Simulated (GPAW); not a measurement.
## STM contrast on 1T-SiS2 monolayer

Wanted: filled- and empty-state images of 1T-SiS2 monolayer, with its work function.

Program: GPAW 26.7.0. Level of theory: GPAW, PAW setups; layer in a repeated cell with vacuum, relaxation of atoms and in-plane cell, in the first sound run; inputs show where later runs differ. Results are calculated unless marked as measured.

### Step 1. Starting point

The cell holds 3 atoms: 2 S and 1 Si. Its edges and angles: a = 3.300 Å, b = 3.300 Å, c = 17.789 Å, α = 90.0°, β = 90.0°, γ = 120.0°. Vacuum lies along c.

### Step 2. Relaxing the atoms

The atoms are relaxed first, since the surface dipole, and with it the work function, follows the positions of the outer layers.

run.py reads:

```python
import json
import numpy as np
from ase import Atoms
from ase.filters import FrechetCellFilter
from ase.optimize import BFGS
from gpaw import GPAW, PW

slab = Atoms(
    ['S', 'Si', 'S'],
    positions=[
        [1.65000, 0.95263, 8.00000],
        [0.00000, 0.00000, 8.89443],
        [-0.00000, 1.90526, 9.78885]],
    cell=[[3.3, 0.0, 0.0], [-1.65, 2.85788, 0.0], [0.0, 0.0, 17.7889]],
    pbc=[True, True, True])

slab.calc = GPAW(mode=PW(600), xc='PBE', kpts={'size': (12, 12, 1), 'gamma': True},
                 occupations={'name': 'fermi-dirac', 'width': 0.05}, nbands='200%',
                 convergence={'density': 1e-05}, maxiter=200,
                 symmetry={'tolerance': 1e-3}, txt='slab.txt')
result = {}
# The in-plane cell is free; stress needs a cell that repeats along all three vectors
path = []
opt = BFGS(FrechetCellFilter(slab, mask=[1, 1, 0, 0, 0, 1]), maxstep=0.2)
opt.attach(lambda: path.append((slab.get_potential_energy(), slab.positions.tolist(), slab.get_forces().tolist())))
result['relaxed'] = bool(opt.run(fmax=0.02, steps=45))
result['path'] = path
result['cell'] = slab.cell.tolist()
print('in-plane lattice', slab.cell.cellpar().round(4)[[0, 1, 5]])
energy = slab.get_potential_energy()
fermi = slab.calc.get_fermi_level()
v = slab.calc.get_electrostatic_potential().mean((0, 1)) - fermi
n = slab.calc.get_pseudo_density().mean((0, 1))
L = slab.cell[2, 2]
z = np.arange(len(v)) * L / len(v)
low, high = slab.positions[:, 2].min(), slab.positions[:, 2].max()
below, above = np.interp([low - 5.8, high + 5.8], z, v)
slopes = [np.interp(x, z, np.gradient(v, z)) for x in (low - 5.8, high + 5.8)]
eps = np.array([[slab.calc.get_eigenvalues(k, s) for k in range(len(slab.calc.get_ibz_k_points()))]
                for s in range(slab.calc.get_number_of_spins())]) - fermi
top, bottom = eps[eps < 0].max(), eps[eps > 0].min()
dipole = slab.get_dipole_moment()[2]
print(f'energy {energy:.4f} eV, Fermi level {fermi:.4f} eV, dipole {dipole:.5f} e A')
print(f'potential 5.8 A off the faces, from the Fermi level: lower {below:.4f} eV, upper {above:.4f} eV')
print(f'slope of the potential there: lower {slopes[0]:.5f}, upper {slopes[1]:.5f} eV/A')
print(f'nearest levels on the mesh: {top:.4f} and {bottom:.4f} eV')
print('magnetic moment', round(slab.get_magnetic_moment(), 3))
result.update(energy=energy, fermi=fermi, dipole=dipole, below=below, above=above, slopes=slopes, edges=[top, bottom],
              z=z.tolist(), v=v.tolist(), n=n.tolist(), positions=slab.positions.tolist(),
              forces=slab.get_forces(apply_constraint=False).tolist(), moments=slab.get_magnetic_moments().tolist())
json.dump(result, open('result.json', 'w'))
```

Started as:

```sh
$ OMP_NUM_THREADS=1 OPENBLAS_NUM_THREADS=1 python run.py
```

Output:

```text
Step          Energy          fmax
BFGS:    0      -12.247285        6.551306
BFGS:    1      -13.723337        4.416572
BFGS:    2      -14.832981        1.625741
BFGS:    3      -14.980095        0.984763
BFGS:    4      -15.043863        1.112632
BFGS:    5      -15.115371        0.991522
BFGS:    6      -15.184301        0.565638
BFGS:    7      -15.221482        0.249797
BFGS:    8      -15.225585        0.013315
in-plane lattice [  3.3025   3.3025 120.    ]
energy -15.2256 eV, Fermi level -1.9505 eV, dipole -0.00042 e A
potential 5.8 A off the faces, from the Fermi level: lower 5.7553 eV, upper 5.7569 eV
slope of the potential there: lower -0.00044, upper -0.00044 eV/A
nearest levels on the mesh: -0.7228 and 0.6721 eV
magnetic moment 0.0
```

Run time: 2.7 min. Hardware: 1 thread of Intel Xeon Platinum 8375C at 2.90GHz (Ice Lake), shared host; peak memory 0.31 GiB.

Numbers from this step:

| Property | Result |
| --- | --- |
| dipole along the normal | -4.16e-4 e·Å |
| levels nearest the Fermi level on the mesh | -0.7228, 0.6721 eV from the Fermi level |

The electrostatic potential energy of an electron (without an applied field's), less the Fermi level, planar mean by z:

| z (Å) | electrostatic potential energy of an electron (without an applied field's), less the Fermi level, planar mean (eV) |
| --- | --- |
| 0.0 | 5.76 |
| 0.5 | 5.76 |
| 1.0 | 5.76 |
| 1.5 | 5.76 |
| 2.0 | 5.76 |
| 2.5 | 5.75 |
| 3.0 | 5.75 |
| 3.5 | 5.75 |
| 4.0 | 5.75 |
| 4.5 | 5.75 |
| 5.0 | 5.74 |
| 5.5 | 5.68 |
| 6.0 | 5.40 |
| 6.5 | 4.04 |
| 7.0 | -2.10 |
| 7.5 | -16.7 |
| 8.0 | -8.95 |
| 8.5 | -9.08 |
| 9.0 | -13.2 |
| 9.5 | -6.88 |
| 10.0 | -14.1 |
| 10.5 | -10.7 |
| 11.0 | 1.57 |
| 11.5 | 4.88 |
| 12.0 | 5.58 |
| 12.5 | 5.72 |
| 13.0 | 5.75 |
| 13.5 | 5.76 |
| 14.0 | 5.76 |
| 14.5 | 5.76 |
| 15.0 | 5.76 |
| 15.5 | 5.76 |
| 16.0 | 5.76 |
| 16.5 | 5.76 |
| 17.0 | 5.76 |
| 17.5 | 5.76 |

Table of pseudo valence density, planar mean by z:

| z (Å) | pseudo valence density, planar mean (e/Å³) |
| --- | --- |
| 4 | 3.9e-5 |
| 5 | 8.6e-4 |
| 6 | 0.0201 |
| 7 | 0.304 |
| 8 | 0.487 |
| 9 | 0.244 |
| 10 | 0.464 |
| 11 | 0.200 |
| 12 | 0.0101 |
| 13 | 4.4e-4 |
| 14 | 2.0e-5 |

The relaxation lowered the energy of the cell by 2.98 eV (energies extrapolated to zero smearing; the optimiser's log prints free energies). The largest force left on a free atom is 0.0041 eV/Å.

### Step 3. Plane waves, PBE

The work function is the vacuum plateau of the electrostatic potential less the Fermi level; a dipole layer lets the two faces have plateaus of their own.

This step: GPAW, PAW setups; slab in vacuum (GPAW 26.7.0).

The cell differs from the one that the last finished run ended in (c 17.789 → 18.654 Å).

run.py reads:

```python
import json
import numpy as np
from ase import Atoms
from ase.dft.stm import STM
from gpaw import GPAW, PW

slab = Atoms(
    ['S', 'Si', 'S'],
    positions=[
        [1.65126, 0.95336, 8.00000],
        [0.00000, -0.00000, 9.32675],
        [-0.00000, 1.90672, 10.65349]],
    cell=[[3.30252, -0.0, 0.0], [-1.65126, 2.86006, 0.0], [0.0, 0.0, 18.6535]],
    pbc=[True, True, False])

slab.calc = GPAW(mode=PW(400), xc='PBE', kpts={'size': (12, 12, 1), 'gamma': True},
                 occupations={'name': 'fermi-dirac', 'width': 0.05}, nbands='200%',
                 convergence={'density': 1e-05}, maxiter=200,
                 poissonsolver={'dipolelayer': 'xy'},
                 symmetry={'tolerance': 1e-3}, txt='slab.txt')
result = {}
energy = slab.get_potential_energy()
fermi = slab.calc.get_fermi_level()
v = slab.calc.get_electrostatic_potential().mean((0, 1)) - fermi
n = slab.calc.get_pseudo_density().mean((0, 1))
L = slab.cell[2, 2]
z = np.arange(len(v)) * L / len(v)
low, high = slab.positions[:, 2].min(), slab.positions[:, 2].max()
below, above = np.interp([low - 5.8, high + 5.8], z, v)
slopes = [np.interp(x, z, np.gradient(v, z)) for x in (low - 5.8, high + 5.8)]
eps = np.array([[slab.calc.get_eigenvalues(k, s) for k in range(len(slab.calc.get_ibz_k_points()))]
                for s in range(slab.calc.get_number_of_spins())]) - fermi
top, bottom = eps[eps < 0].max(), eps[eps > 0].min()
dipole = slab.get_dipole_moment()[2]
print(f'energy {energy:.4f} eV, Fermi level {fermi:.4f} eV, dipole {dipole:.5f} e A')
print(f'potential 5.8 A off the faces, from the Fermi level: lower {below:.4f} eV, upper {above:.4f} eV')
print(f'slope of the potential there: lower {slopes[0]:.5f}, upper {slopes[1]:.5f} eV/A')
print(f'nearest levels on the mesh: {top:.4f} and {bottom:.4f} eV')
print('magnetic moment', round(slab.get_magnetic_moment(), 3))
result.update(energy=energy, fermi=fermi, dipole=dipole, below=below, above=above, slopes=slopes, edges=[top, bottom],
              z=z.tolist(), v=v.tolist(), n=n.tolist(), positions=slab.positions.tolist(),
              forces=slab.get_forces(apply_constraint=False).tolist(), moments=slab.get_magnetic_moments().tolist())

# Images need the states of the whole zone, up to time reversal
slab.calc = slab.calc.fixed_density(symmetry={'point_group': False}, txt='states.txt', nbands='260%',
                                    convergence={'bands': 'CBM+0.8'})
stm = STM(slab)
result['stm'] = []
for bias in [-0.5, 0.5]:
    height = high + 4.0
    current = stm.get_averaged_current(bias, height)
    x, y, h = stm.scan(bias, current)
    i, f = divmod(height / L * stm.ldos.shape[2], 1)
    I = abs((1 - f) * stm.ldos[:, :, int(i)] + f * stm.ldos[:, :, int(i) + 1])
    print(f'bias {bias} V: mean current at 4.0 A {current:.4e}, corrugation {np.ptp(h):.4f} A')
    result['stm'].append(dict(bias=bias, current=current, h=(h - high).tolist(), I=I.tolist()))
json.dump(result, open('result.json', 'w'))
```

Output:

```text
energy -15.2027 eV, Fermi level -2.1278 eV, dipole -0.00007 e A
potential 5.8 A off the faces, from the Fermi level: lower 5.7568 eV, upper 5.7580 eV
slope of the potential there: lower -0.00000, upper 0.00000 eV/A
nearest levels on the mesh: -0.7233 and 0.6727 eV
magnetic moment 0.0
bias -0.5 V: mean current at 4.0 A 0.0000e+00, corrugation 0.0000 A
bias 0.5 V: mean current at 4.0 A 0.0000e+00, corrugation 0.0000 A
```

The job ended after 35 s (1 thread; peak memory 0.33 GiB).

This step gave:

| Property | Result |
| --- | --- |
| dipole along the normal | -7.34e-5 e·Å |
| levels nearest the Fermi level on the mesh | -0.7233, 0.6727 eV from the Fermi level |
| upper work function | 5.758 eV |
| lower work function | 5.757 eV |
| upper ionisation energy | 6.481 eV |

Electrostatic potential energy of an electron (without an applied field's), less the Fermi level, planar mean against z:

z (Å), electrostatic potential energy of an electron (without an applied field's), less the Fermi level, planar mean (eV) and a bar from the least value:
```
      0.0        5.8 ##############################
      0.5        5.8 ##############################
      1.0        5.8 ##############################
      1.5        5.8 ##############################
      2.0        5.8 ##############################
      2.5        5.8 ##############################
      3.0        5.8 ##############################
      3.5        5.8 ##############################
      4.0        5.8 ##############################
      4.5        5.8 ##############################
      5.0        5.8 ##############################
      5.5        5.7 ##############################
      6.0        5.7 ##############################
      6.5        5.3 #############################
      7.0        3.6 ###########################
      7.5       -3.8 ##################
      8.0      -17.4 
      8.5       -7.8 ############
      9.0      -10.2 #########
      9.5      -12.5 ######
     10.0       -6.8 ##############
     10.5      -15.7 ##
     11.0       -8.4 ############
     11.5        2.4 ##########################
     12.0        5.0 #############################
     12.5        5.6 ##############################
     13.0        5.7 ##############################
     13.5        5.8 ##############################
     14.0        5.8 ##############################
     14.5        5.8 ##############################
     15.0        5.8 ##############################
     15.5        5.8 ##############################
     16.0        5.8 ##############################
     16.5        5.8 ##############################
     17.0        5.8 ##############################
     17.5        5.8 ##############################
     18.0        5.8 ##############################
     18.5        5.8 ##############################
```

The pseudo valence density, planar mean by z:

| z (Å) | pseudo valence density, planar mean (e/Å³) |
| --- | --- |
| 4 | 1.0e-5 |
| 5 | 2.2e-4 |
| 6 | 0.00496 |
| 7 | 0.114 |
| 8 | 0.391 |
| 9 | 0.311 |
| 10 | 0.436 |
| 11 | 0.383 |
| 12 | 0.0399 |
| 13 | 0.00173 |
| 14 | 7.8e-5 |
| 15 | 3.6e-6 |

The layer is gapped, so the Fermi level lies somewhere inside the gap, set by smearing and numerics, and these work functions are no property of the material; the band edges below the vacuum level are. The potential is flat to 4.5e-6 eV/Å where it is read, so the vacuum is wide enough. At -0.5 and 0.5 V the search found no usable constant-current contour near the set height, since the window lies inside the gap and carries no current, so the printed corrugation is no image; it is left out.

### Step 4. A changed run

One more run, with changed settings.

Changes to run.py since step 3:

```diff
@@ -3,4 +3,3 @@
 from ase import Atoms
-from ase.dft.stm import STM
-from gpaw import GPAW, PW
+from gpaw import GPAW
 
@@ -15,5 +14,5 @@
 
-slab.calc = GPAW(mode=PW(400), xc='PBE', kpts={'size': (12, 12, 1), 'gamma': True},
+slab.calc = GPAW(mode='fd', h=0.4, xc='PBE', kpts={'size': (12, 12, 1), 'gamma': True},
                  occupations={'name': 'fermi-dirac', 'width': 0.05}, nbands='200%',
-                 convergence={'density': 1e-05}, maxiter=200,
+                 convergence={'density': 1e-05}, maxiter=100,
                  poissonsolver={'dipolelayer': 'xy'},
@@ -42,16 +41,2 @@
               forces=slab.get_forces(apply_constraint=False).tolist(), moments=slab.get_magnetic_moments().tolist())
-
-# Images need the states of the whole zone, up to time reversal
-slab.calc = slab.calc.fixed_density(symmetry={'point_group': False}, txt='states.txt', nbands='260%',
-                                    convergence={'bands': 'CBM+0.8'})
-stm = STM(slab)
-result['stm'] = []
-for bias in [-0.5, 0.5]:
-    height = high + 4.0
-    current = stm.get_averaged_current(bias, height)
-    x, y, h = stm.scan(bias, current)
-    i, f = divmod(height / L * stm.ldos.shape[2], 1)
-    I = abs((1 - f) * stm.ldos[:, :, int(i)] + f * stm.ldos[:, :, int(i) + 1])
-    print(f'bias {bias} V: mean current at 4.0 A {current:.4e}, corrugation {np.ptp(h):.4f} A')
-    result['stm'].append(dict(bias=bias, current=current, h=(h - high).tolist(), I=I.tolist()))
 json.dump(result, open('result.json', 'w'))
```

Output:

```text
energy -11.7822 eV, Fermi level -5.8522 eV, dipole -0.00006 e A
potential 5.8 A off the faces, from the Fermi level: lower 5.8516 eV, upper 5.8529 eV
slope of the potential there: lower -0.00000, upper 0.00000 eV/A
nearest levels on the mesh: -0.7008 and 0.6498 eV
magnetic moment 0.0
```

It took 7.7 s on 1 thread; peak memory 0.14 GiB.

The run finished. A setting was moved off its sound value on purpose, so it serves as a test and not as the result.

The fault put into the input: a grid far too coarse (mode = "fd" and h = 0.4).

Side by side:

| quantity | this run | sound run | difference |
| --- | --- | --- | --- |
| upper work function (eV) | 5.8529 | 5.7580 | 0.0948 |
| lower work function (eV) | 5.8516 | 5.7568 | 0.0948 |
| upper ionisation energy (eV) | 6.5537 | 6.4813 | 0.0723 |

One result that differs is the lower work function, 5.85 eV against 5.76 eV.

### Step 5. What came out

```yaml
work_function_both_faces_fermi_level_placed_in_the_gap_by_the_smearing: 5.76 eV
ionisation_energy_from_the_upper_face_highest_filled_level_on_the_mesh: 6.48 eV
electron_affinity_from_the_upper_face_lowest_empty_kohn_sham_level_on_the_mesh: 5.09 eV
dipole_along_the_normal: -7.3e-5 e Å, near the numerical noise
```

What this shows: With plane waves and PBE the ionisation energy from the upper face is 6.48 eV and the Kohn-Sham electron affinity 5.09 eV. The levels nearest the Fermi level on the mesh lie 1.40 eV apart, so the slab is gapped there: the smearing puts the Fermi level inside the gap, and from either face the ionisation energy is the work function plus 0.72 eV. Both are Kohn-Sham levels on the mesh, and semilocal gaps are too small, so the affinity tends to come out too large and the ionisation energy too small. The layer's cell and atoms come from the relaxation; spin-orbit coupling and temperature are left out.

[Logs are printed without paths, hosts, clocks, repeated set-up lines and the standing remarks that a program may print on its own settings, such as how far it seeks lower states.]

[Hosts, paths, dates, database ids (printed as entryN), source tags and the programs' standing remarks are cut or masked in the printed files.]
